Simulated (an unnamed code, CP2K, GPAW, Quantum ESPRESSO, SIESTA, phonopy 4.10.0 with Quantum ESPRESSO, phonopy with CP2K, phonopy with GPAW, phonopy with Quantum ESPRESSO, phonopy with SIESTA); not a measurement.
## HfO2 (P-6m2): frozen phonons in the unit cell

Is this structure of HfO2 (P-6m2) stable at the zone centre, and do the programs agree?

Program: Quantum ESPRESSO 7.5. Level of theory: DFT LDA, scalar-relativistic, plane waves, JTH PAW pseudopotentials (first level). Results are calculated unless marked as measured.

**1. Starting point**

The cell holds 3 atoms: 1 Hf and 2 O. Cell: a = 3.240 Å, b = 3.240 Å, c = 20.000 Å, α = 90.0°, β = 90.0°, γ = 120.0°. Vacuum lies along c.

Coordinates:

```cif
data_structure
_symmetry_space_group_name_H-M 'P 1'
_symmetry_Int_Tables_number 1
_cell_length_a 3.2400
_cell_length_b 3.2400
_cell_length_c 20.0000
_cell_angle_alpha 90.000
_cell_angle_beta 90.000
_cell_angle_gamma 120.000
_cell_volume 181.82
loop_
_atom_site_label
_atom_site_type_symbol
_atom_site_fract_x
_atom_site_fract_y
_atom_site_fract_z
_atom_site_occupancy
Hf1 Hf 0.33333 0.66667 0.50000 1
O2 O 0.66667 0.33333 0.56125 1
O3 O 0.66667 0.33333 0.43875 1
```

**2. A probe with smearing**

A cheap run with smearing and empty bands tells whether the crystal has a gap, which sets the smearing width and the k meshes later on.

This step: DFT LDA, scalar-relativistic, plane waves, PAW; PAW set soft_1 (unnamed code).

File input.yaml:

```yaml
crystal:
  lattice:
    - [3.24, 0.0, 0.0]
    - [-1.62, 2.80592, 0.0]
    - [0.0, 0.0, 20.0]
  atoms:
    - { symbol: Hf, position: [0.333333, 0.666667, 0.5] }
    - { symbol: O, position: [0.666667, 0.333333, 0.56125] }
    - { symbol: O, position: [0.666667, 0.333333, 0.43875] }
kpoints:
  mp_grid: { grid: [6, 6, 1] }
hamiltonian:
  xc: lda
  pseudopotentials: { kind: paw, paw: { folder: soft_1 }, xc_functional: pbe }
scf:
  occupations: { method: gaussian, width: 0.1 }
output:
  forces: true
  stress: true
  eigenvalues: true
```

Started as:

```console
dft run input.yaml --threads 2 --pin off --max-ram 5120MiB --backend cpu --events-out ev --progress --plain --runs-dir out
```

Numbers of over 12 decimals in the logs are rounded to 6 here.

The program printed:

```text
Warning: the atoms were moved onto the symmetric positions of the space group found under crystal.symmetry.tolerance 1.0e-5 (fractional; no operation is sought that the atoms, as they stand in a round, miss by more than twice it, and no atom is moved by as much as it), and the run uses the moved positions. Before a round's move an operation carried an atom to 4.32e-6 Å from where it should land, the largest such dist [...]
Engine: dft, aarch64-unknown-linux-gnu
Pseudopotentials: kind: paw
Pseudopotential: Hf, paw, valence charge 26, recommended cutoff 420 eV (normal), soft_1/Hf.paw
Pseudopotential: O, paw, valence charge 6, recommended cutoff 420 eV (normal), soft_1/O.paw
Functional definition: SPW92
  exchange = slater_x
  correlation = pw_c
Crystal: 3 atoms, lattice volume = 181.824 Å³
Basis set: ecut = 420 eV, 3643 PW (Γ)
Bands: 23, of which v1, the nominal top of the filled ones, is band 19 counted from 1 (18 counted from 0)
[...]
E_core_change = 2.650931  (= ΣΔE_core)
  E_smearing   = -0.000000  (= −TS)
  E_closure    = -0.000000  (closes the sum)
  Σ components = -16590.435569   (vs F -16590.435569, Δ=0.00e0)
--- Forces (eV/Å), atoms counted from 1 ---
  atom   1  Hf    -0.00000000    -0.00000000     0.00000000
  atom   2  O      0.00000000    -0.00000000    -2.41541664
  atom   3  O      0.00000000    -0.00000000     2.41541664
  max |Σ_I F_I| component: 4.44e-16 eV/Å
--- Stress (GPa, compression-positive) ---
       -6.784258       0.000000       0.000000
       -0.000000      -6.784258       0.000000
        0.000000       0.000000      -5.209040
  P = ⅓ Tr σ = -6.2592 GPa (-62.592 kbar)
--- Band table (eV; the first three rows and the last of 7) ---
  k-point 0: bands = [... 15 lower, -7.0524, -5.8810, -5.8810, -4.5138, -1.3012, 0.0522, 0.8697, 0.8697]
  k-point 1: bands = [... 15 lower, -6.7449, -6.2106, -6.1618, -4.4085, -1.4270, 0.5301, 1.0336, 1.0346]
  k-point 2: bands = [... 15 lower, -6.7667, -6.6494, -6.1431, -4.4298, -2.2969, 1.2109, 1.3634, 1.6094]
  k-point 6: bands = [... 15 lower, -6.8620, -6.8456, -5.7927, -4.6005, -2.4964, 0.0031, 2.0672, 3.0170]
[key lines of the parts left out:]
SCF converged after 10 iterations
Free energy (F): -16590.435569 eV
Fermi energy:    -3.452117 eV
```

Wall time 1.3 s (2 threads of Arm Neoverse V2, shared host); peak memory 0.34 GiB.

Worked out from the results:

```yaml
gap_on_the_k_mesh: 1.871 eV
area_per_atom: 3.03 Å²
```

A gap of 1.9 eV opens on this mesh, so the crystal is taken as an insulator.

**3. The level's own cell, Quantum ESPRESSO LDA**

A level has its own equilibrium cell, which is sought here; levels that aren't relaxed below take the first one's cell. Plane waves with JTH PAW potentials: the basis doesn't move with the atoms and converges with the cutoff.

This step: DFT LDA, scalar-relativistic, plane waves, JTH PAW pseudopotentials (Quantum ESPRESSO 7.5).

File relax.py:

```python
import os
import numpy as np
from ase.io import read, write
from ase.calculators.espresso import Espresso, EspressoProfile
from ase.constraints import FixSymmetry
from ase.optimize import BFGS
from ase.filters import FrechetCellFilter

def calculator(label):
    return Espresso(profile=EspressoProfile(command='mpirun -n 2 pw.x -nk 2', pseudo_dir=os.path.abspath('pseudo')), directory=label,
                    pseudopotentials={'Hf': 'Hf.upf', 'O': 'O.upf'}, kpts=(9, 9, 1),
                    input_data=dict(ecutwfc=68.0, ecutrho=340.0, occupations='smearing', smearing='gaussian', degauss=0.002, conv_thr=1e-10,
                                    mixing_beta=0.7, electron_maxstep=200, tprnfor=True, tstress=True))

atoms = read('POSCAR')
atoms.set_constraint(FixSymmetry(atoms, symprec=1e-3))
atoms.calc = calculator('relax')
opt = BFGS(FrechetCellFilter(atoms, mask=[1, 1, 0, 0, 0, 1]), trajectory='relax.traj')
if not opt.run(fmax=0.002, steps=80):
    raise RuntimeError('relaxation not converged')
print('cell', atoms.cell.cellpar().round(4), 'volume per atom', round(atoms.get_volume() / len(atoms), 4))
```

File POSCAR:

```
Hf O 
 1.0000000000000000
     3.2400000000000002    0.0000000000000000    0.0000000000000000
    -1.6200000000000001    2.8059200000000000    0.0000000000000000
     0.0000000000000000    0.0000000000000000   20.0000000000000000
 Hf  O  
   1   2
Direct
  0.3333330000000000  0.6666670000000000  0.5000000000000000
  0.6666670000000000  0.3333330000000000  0.5612500000000001
  0.6666670000000000  0.3333330000000000  0.4387500000000000
```

Started as:

```console
python relax.py
```

The program printed:

```text
[clock times left out]
Step          Energy          fmax
BFGS:    0   -10339.793454        2.693566
BFGS:    1   -10340.132151        2.185800
BFGS:    2   -10340.448364        1.675323
BFGS:    3   -10340.507435        0.533360
BFGS:    4   -10340.520846        0.376065
BFGS:    5   -10340.533648        0.014519
BFGS:    6   -10340.533655        0.001171
cell [  3.0509   3.0509  20.      90.      90.     120.    ] volume per atom 53.7409
```

Step by step:

```tsv
step	energy less that of the first step (eV)	largest force (eV/Å)	volume (Å³)
1	0.0000	2.5137	181.82
2	-0.3387	1.6885	177.22
3	-0.6549	1.6753	162.93
4	-0.7140	0.3641	165.53
5	-0.7274	0.2599	164.25
6	-0.7402	0.0145	161.22
7	-0.7402	0.0012	161.22
```

```tsv
cell as run	before	after	change
a (Å)	3.240	3.051	-5.8 %
b (Å)	3.240	3.051	-5.8 %
```

The atoms that moved most (Å, along periodic axes as changes of fractional coordinates times the final cell, across vacuum about the mean position):

```tsv
atom	dx	dy	dz	length
O2	0.000	0.000	-0.080	0.080
O3	0.000	0.000	0.080	0.080
```

The relaxed structure:

```xyz
3
Lattice="3.0509 0.0000 0.0000 -1.5255 2.6422 0.0000 0.0000 0.0000 20.0000" Properties=species:S:1:pos:R:3
Hf    0.0000    1.7615   10.0000
O     1.5255    0.8807   11.1446
O     1.5255    0.8807    8.8554
```

Worked out from the results:

| Quantity | Value |
| --- | --- |
| area per atom | 2.687 Å² |

The cutoff is raised for this step, since the stress converges more slowly than the forces and a low one would shrink the cell.

**4. Forces on displaced atoms, Quantum ESPRESSO LDA (own cell)**

At the zone centre all cells move alike, so single atoms of the unit cell are moved, by 0.02 Å along the few directions that symmetry leaves unlike. In this tall cell the chosen directions point almost along c, so the in-plane shifts are only some thousandths of an Å and the in-plane and shear modes carry more noise.

File forces.py:

```python
import os
import numpy as np
from ase.io import read, write
from ase.calculators.espresso import Espresso, EspressoProfile
from glob import glob

def calculator(label):
    return Espresso(profile=EspressoProfile(command='mpirun -n 2 pw.x -nk 2', pseudo_dir=os.path.abspath('pseudo')), directory=label,
                    pseudopotentials={'Hf': 'Hf.upf', 'O': 'O.upf'}, kpts=(9, 9, 1),
                    input_data=dict(ecutwfc=50.0, ecutrho=250.0, occupations='smearing', smearing='gaussian', degauss=0.002, conv_thr=1e-10,
                                    mixing_beta=0.7, electron_maxstep=200, tprnfor=True, tstress=False))

forces = []
for name in sorted(glob('POSCAR-*')):
    atoms = read(name, format='vasp')
    atoms.calc = calculator(name.replace('POSCAR', 'disp'))
    forces.append(atoms.get_forces())
    print(name, 'energy', round(atoms.get_potential_energy(), 6), 'eV  largest force', round(float(abs(forces[-1]).max()), 5), 'eV/A', flush=True)
np.save('forces.npy', np.array(forces))
```

File POSCAR:

```
Hf O 
 1.0000000000000000
     3.0509342947592222    0.0000000000000000    0.0000000000000000
    -1.5254671223796110    2.6421866189724037    0.0000000000000000
     0.0000000000000000    0.0000000000000000   20.0000000000000000
 Hf  O  
   1   2
Direct
  0.3333333333333334  0.6666666666666666  0.5000000000000000
  0.6666666666666666  0.3333333333333334  0.5572309000000000
  0.6666666666666666  0.3333333333333334  0.4427691000000000
```

File displace.py:

```python
import phonopy
from phonopy.interface.calculator import read_crystal_structure, write_supercells_with_displacements

cell, info = read_crystal_structure('POSCAR', interface_mode='vasp')
ph = phonopy.Phonopy(cell, supercell_matrix=[1, 1, 1], primitive_matrix='P')
ph.generate_displacements(distance=0.02)
write_supercells_with_displacements('vasp', ph.supercell, ph.supercells_with_displacements)
ph.save('phonopy_disp.yaml')
print(len(ph.supercells_with_displacements), 'displaced supercells of', len(ph.supercell), 'atoms')
```

Started as:

```console
python displace.py
python forces.py
```

The program printed:

```text
POSCAR-001 energy -10340.474786 eV  largest force 0.62363 eV/A
POSCAR-002 energy -10340.47664 eV  largest force 0.44301 eV/A
POSCAR-003 energy -10340.476411 eV  largest force 0.46465 eV/A
```

The largest force components lie between 0.44 and 0.62 eV/Å. The forces are taken at 50 Ry, well under the cutoff of the relaxation, so they carry a larger basis error.

**5. Force constants by phonopy, Quantum ESPRESSO LDA (own cell)**

Forces over shifts give the constants, symmetry fills in the rest, and the drift of the forces is removed so that the acoustic modes vanish at Γ.

File phonons.py:

```python
import numpy as np
import phonopy

ph = phonopy.load('phonopy_disp.yaml', produce_fc=False, is_nac=False)
f = np.load('forces.npy')
ph.forces = f - f.mean(axis=1, keepdims=True)
ph.produce_force_constants()
ph.symmetrize_force_constants()
ph.run_qpoints([[0, 0, 0]])
print('THz', np.round(ph.qpoints.frequencies[0], 3))
ph.set_irreps([0, 0, 0], degeneracy_tolerance=0.05)
ph.show_irreps()
```

Started as:

```console
python phonons.py
```

The program printed:

```text
THz [-4.804 -4.804 -0.     0.     0.    12.014 12.014 16.856 21.455]

-------------------------------
  Irreducible representations
-------------------------------
q-point: [0. 0. 0.]
Point group: -6m2
Point group at q-point: -6m2

Original rotation matrices:

     1         2         3         4         5         6
 --------  --------  --------  --------  --------  --------
  1  0  0  -1  1  0   0 -1  0   1  0  0  -1  1  0   0 -1  0
  0  1  0  -1  0  0   1 -1  0   0  1  0  -1  0  0   1 -1  0
  0  0  1   0  0 -1   0  0  1   0  0 -1   0  0  1   0  0 -1

     7         8         9        10        11        12
 --------  --------  --------  --------  --------  --------
  0 -1  0   1  0  0  -1  1  0   0 -1  0   1  0  0  -1  1  0
 -1  0  0   1 -1  0   0  1  0  -1  0  0   1 -1  0   0  1  0
  0  0 -1   0  0  1   0  0 -1   0  0  1   0  0 -1   0  0  1

Transformation matrix:

 1.000  0.000  0.000
 0.000  1.000  0.000
 0.000  0.000  1.000

Rotation matrices after transformation matrix:

     E        S3        C3        sgh       C3        S3
 --------  --------  --------  --------  --------  --------
  1  0  0  -1  1  0   0 -1  0   1  0  0  -1  1  0   0 -1  0
  0  1  0  -1  0  0   1 -1  0   0  1  0  -1  0  0   1 -1  0
  0  0  1   0  0 -1   0  0  1   0  0 -1   0  0  1   0  0 -1

    C'2       sgv       C'2       sgv       C'2       sgv
 --------  --------  --------  --------  --------  --------
  0 -1  0   1  0  0  -1  1  0   0 -1  0   1  0  0  -1  1  0
 -1  0  0   1 -1  0   0  1  0  -1  0  0   1 -1  0   0  1  0
  0  0 -1   0  0  1   0  0 -1   0  0  1   0  0 -1   0  0  1

Character table:

  1 (  -4.804): E''
    ( 2,   0.0) ( 1,   0.0) ( 1, 180.0) ( 2, 180.0) ( 1, 180.0) ( 1,   0.0)
    ( 0,   0.0) ( 0,   0.0) ( 0,   0.0) ( 0,   0.0) ( 0,   0.0) ( 0,   0.0)

  3 (  -0.000): Not found. Try adjusting tolerance value in IRREPS.
    ( 3,   0.0) ( 2, 180.0) ( 0,   0.0) ( 1,   0.0) ( 0,   0.0) ( 2, 180.0)
    ( 1, 180.0) ( 1,   0.0) ( 1, 180.0) ( 1,   0.0) ( 1, 180.0) ( 1,   0.0)

  6 (  12.014): E'
    ( 2,   0.0) ( 1, 180.0) ( 1, 180.0) ( 2,   0.0) ( 1, 180.0) ( 1, 180.0)
    ( 0,   0.0) ( 0,   0.0) ( 0,   0.0) ( 0,   0.0) ( 0,   0.0) ( 0,   0.0)

  8 (  16.856): A2''
    ( 1,   0.0) ( 1, 180.0) ( 1,   0.0) ( 1, 180.0) ( 1,   0.0) ( 1, 180.0)
    ( 1, 180.0) ( 1,   0.0) ( 1, 180.0) ( 1,   0.0) ( 1, 180.0) ( 1,   0.0)

  9 (  21.455): A1'
    ( 1,   0.0) ( 1,   0.0) ( 1,   0.0) ( 1,   0.0) ( 1,   0.0) ( 1,   0.0)
    ( 1,   0.0) ( 1,   0.0) ( 1,   0.0) ( 1,   0.0) ( 1,   0.0) ( 1,   0.0)
```

Numbers from this step:

```yaml
highest_optical_zone_centre_mode_no_lo_to_term: 715.7 cm⁻¹
lowest_optical_zone_centre_mode: -160.3 cm⁻¹
```

No LO-TO term; unit eigenvectors of the mass-weighted matrix. The modes at Γ (shares of kinetic energy by element, %) (negative means imaginary):

```tsv
mode	frequency (cm⁻¹)	Hf %	O %
1	-160.3	0	100
2	-160.3	0	100
3	0.0	85	15
4	0.0	85	15
5	0.0	85	15
6	400.7	15	85
7	400.7	15	85
8	562.2	15	85
9	715.7	0	100
```

Displacements in mode 2 (-160.3 cm⁻¹), the largest set to 1:
```
Hf1  0.00  0.00  0.00
O2  -0.27 -1.00  0.00
O3   0.27  1.00  0.00
```

Displacements in mode 9 (715.7 cm⁻¹), the largest set to 1:
```
Hf1  0.00  0.00  0.00
O2   0.00  0.00  1.00
O3   0.00  0.00 -1.00
```

The lowest optical mode at Γ is imaginary, 160i cm⁻¹.

**6. The level's own cell, GPAW LDA**

A level has its own equilibrium cell, which is sought here; levels that aren't relaxed below take the first one's cell. Plane waves don't move with the atoms and converge with the cutoff; the PAW setups add fixed atomic parts.

This step: DFT LDA, scalar-relativistic, plane waves, GPAW PAW setups (GPAW 26.7.0).

File relax.py:

```python
import os
import numpy as np
from ase.io import read, write
from gpaw import GPAW, PW, FermiDirac
from ase.constraints import FixSymmetry
from ase.optimize import BFGS
from ase.filters import FrechetCellFilter

def calculator(label):
    return GPAW(mode=PW(850), xc='LDA', kpts={'size': (9, 9, 1), 'gamma': True}, occupations=FermiDirac(0.01),
                convergence={'forces': 1e-4, 'density': 1e-7}, maxiter=200, txt=label + '.txt')

atoms = read('POSCAR')
atoms.set_constraint(FixSymmetry(atoms, symprec=1e-3))
atoms.calc = calculator('relax')
opt = BFGS(FrechetCellFilter(atoms, mask=[1, 1, 0, 0, 0, 1]), trajectory='relax.traj')
if not opt.run(fmax=0.002, steps=80):
    raise RuntimeError('relaxation not converged')
print('cell', atoms.cell.cellpar().round(4), 'volume per atom', round(atoms.get_volume() / len(atoms), 4))
```

POSCAR is that of step 4.

Started as:

```console
mpirun -n 2 gpaw python relax.py
```

The program printed:

```text
[clock times left out]
Step          Energy          fmax
BFGS:    0      -28.476791        0.154601
BFGS:    1      -28.477855        0.102750
BFGS:    2      -28.478491        0.028696
BFGS:    3      -28.478538        0.024597
BFGS:    4      -28.478605        0.004943
BFGS:    5      -28.478605        0.000704
cell [  3.0591   3.0591  20.      90.      90.     120.    ] volume per atom 54.0287
cell [  3.0591   3.0591  20.      90.      90.     120.    ] volume per atom 54.0287
```

The steps of the relaxation:

```tsv
step	energy less that of the first step (eV)	largest force (eV/Å)	volume (Å³)
1	0.0000	0.1546	161.22
2	-0.0011	0.0754	161.45
3	-0.0017	0.0258	161.85
4	-0.0017	0.0246	161.92
5	-0.0018	0.0049	162.09
6	-0.0018	0.0007	162.09
```

```tsv
cell as run	before	after	change
a (Å)	3.051	3.059	+0.3 %
b (Å)	3.051	3.059	+0.3 %
```

Final coordinates:

```cif
data_structure
_symmetry_space_group_name_H-M 'P 1'
_symmetry_Int_Tables_number 1
_cell_length_a 3.0591
_cell_length_b 3.0591
_cell_length_c 20.0000
_cell_angle_alpha 90.000
_cell_angle_beta 90.000
_cell_angle_gamma 120.000
_cell_volume 162.09
loop_
_atom_site_label
_atom_site_type_symbol
_atom_site_fract_x
_atom_site_fract_y
_atom_site_fract_z
_atom_site_occupancy
Hf1 Hf 0.33333 0.66667 0.50000 1
O2 O 0.66667 0.33333 0.55741 1
O3 O 0.66667 0.33333 0.44259 1
```

Worked out from the results:

```yaml
area_per_atom: 2.701 Å²
```

The cutoff is raised for this step, since the stress converges more slowly than the forces and a low one would shrink the cell.

**7. Forces on displaced atoms, GPAW LDA (own cell)**

In this tall cell the chosen directions point almost along c, so the in-plane shifts are only some thousandths of an Å and the in-plane and shear modes carry more noise.

File forces.py:

```python
import os
import numpy as np
from ase.io import read, write
from gpaw import GPAW, PW, FermiDirac
from glob import glob
from ase.parallel import parprint, world

def calculator(label):
    return GPAW(mode=PW(650), xc='LDA', kpts={'size': (9, 9, 1), 'gamma': True}, occupations=FermiDirac(0.01),
                convergence={'forces': 1e-4, 'density': 1e-7}, maxiter=200, txt=label + '.txt')

forces = []
for name in sorted(glob('POSCAR-*')):
    atoms = read(name, format='vasp')
    atoms.calc = calculator(name.replace('POSCAR', 'disp'))
    forces.append(atoms.get_forces())
    parprint(name, 'energy', round(atoms.get_potential_energy(), 6), 'eV  largest force', round(float(abs(forces[-1]).max()), 5), 'eV/A', flush=True)
if world.rank == 0:
    np.save('forces.npy', np.array(forces))
```

File POSCAR:

```
Hf O 
 1.0000000000000000
     3.0590925976161278    0.0000000000000000    0.0000000000000000
    -1.5295462988080639    2.6492519020644942    0.0000000000000000
     0.0000000000000000    0.0000000000000000   20.0000000000000000
 Hf  O  
   1   2
Direct
  0.3333333333333333  0.6666666666666666  0.5000000000000000
  0.6666666666666666  0.3333333333333333  0.5574137000000000
  0.6666666666666666  0.3333333333333333  0.4425863000000000
```

displace.py is that of step 4.

Started as:

```console
python displace.py
mpirun -n 2 gpaw python forces.py
```

The program printed:

```text
POSCAR-001 energy -28.403659 eV  largest force 0.61822 eV/A
POSCAR-002 energy -28.405313 eV  largest force 0.45198 eV/A
POSCAR-003 energy -28.405312 eV  largest force 0.46166 eV/A
```

Numbers from this step:

```
net force left over, by displaced cell : 0, 0.00645, 0.00592 eV/Å
```

The largest force components lie between 0.45 and 0.62 eV/Å. The forces are taken at 650 eV, well under the cutoff of the relaxation, so they carry a larger basis error.

(Continued in part 2 of 3.)

[Host names and launcher messages were left out of these logs when they were recorded.]

[Logs are printed without paths, hosts, clocks, repeated set-up lines and the standing remarks that a program may print on its own settings, such as how far it seeks lower states.]

[Hosts, paths, dates, database ids (printed as entryN), source tags and the programs' standing remarks are cut or masked in the printed files.]
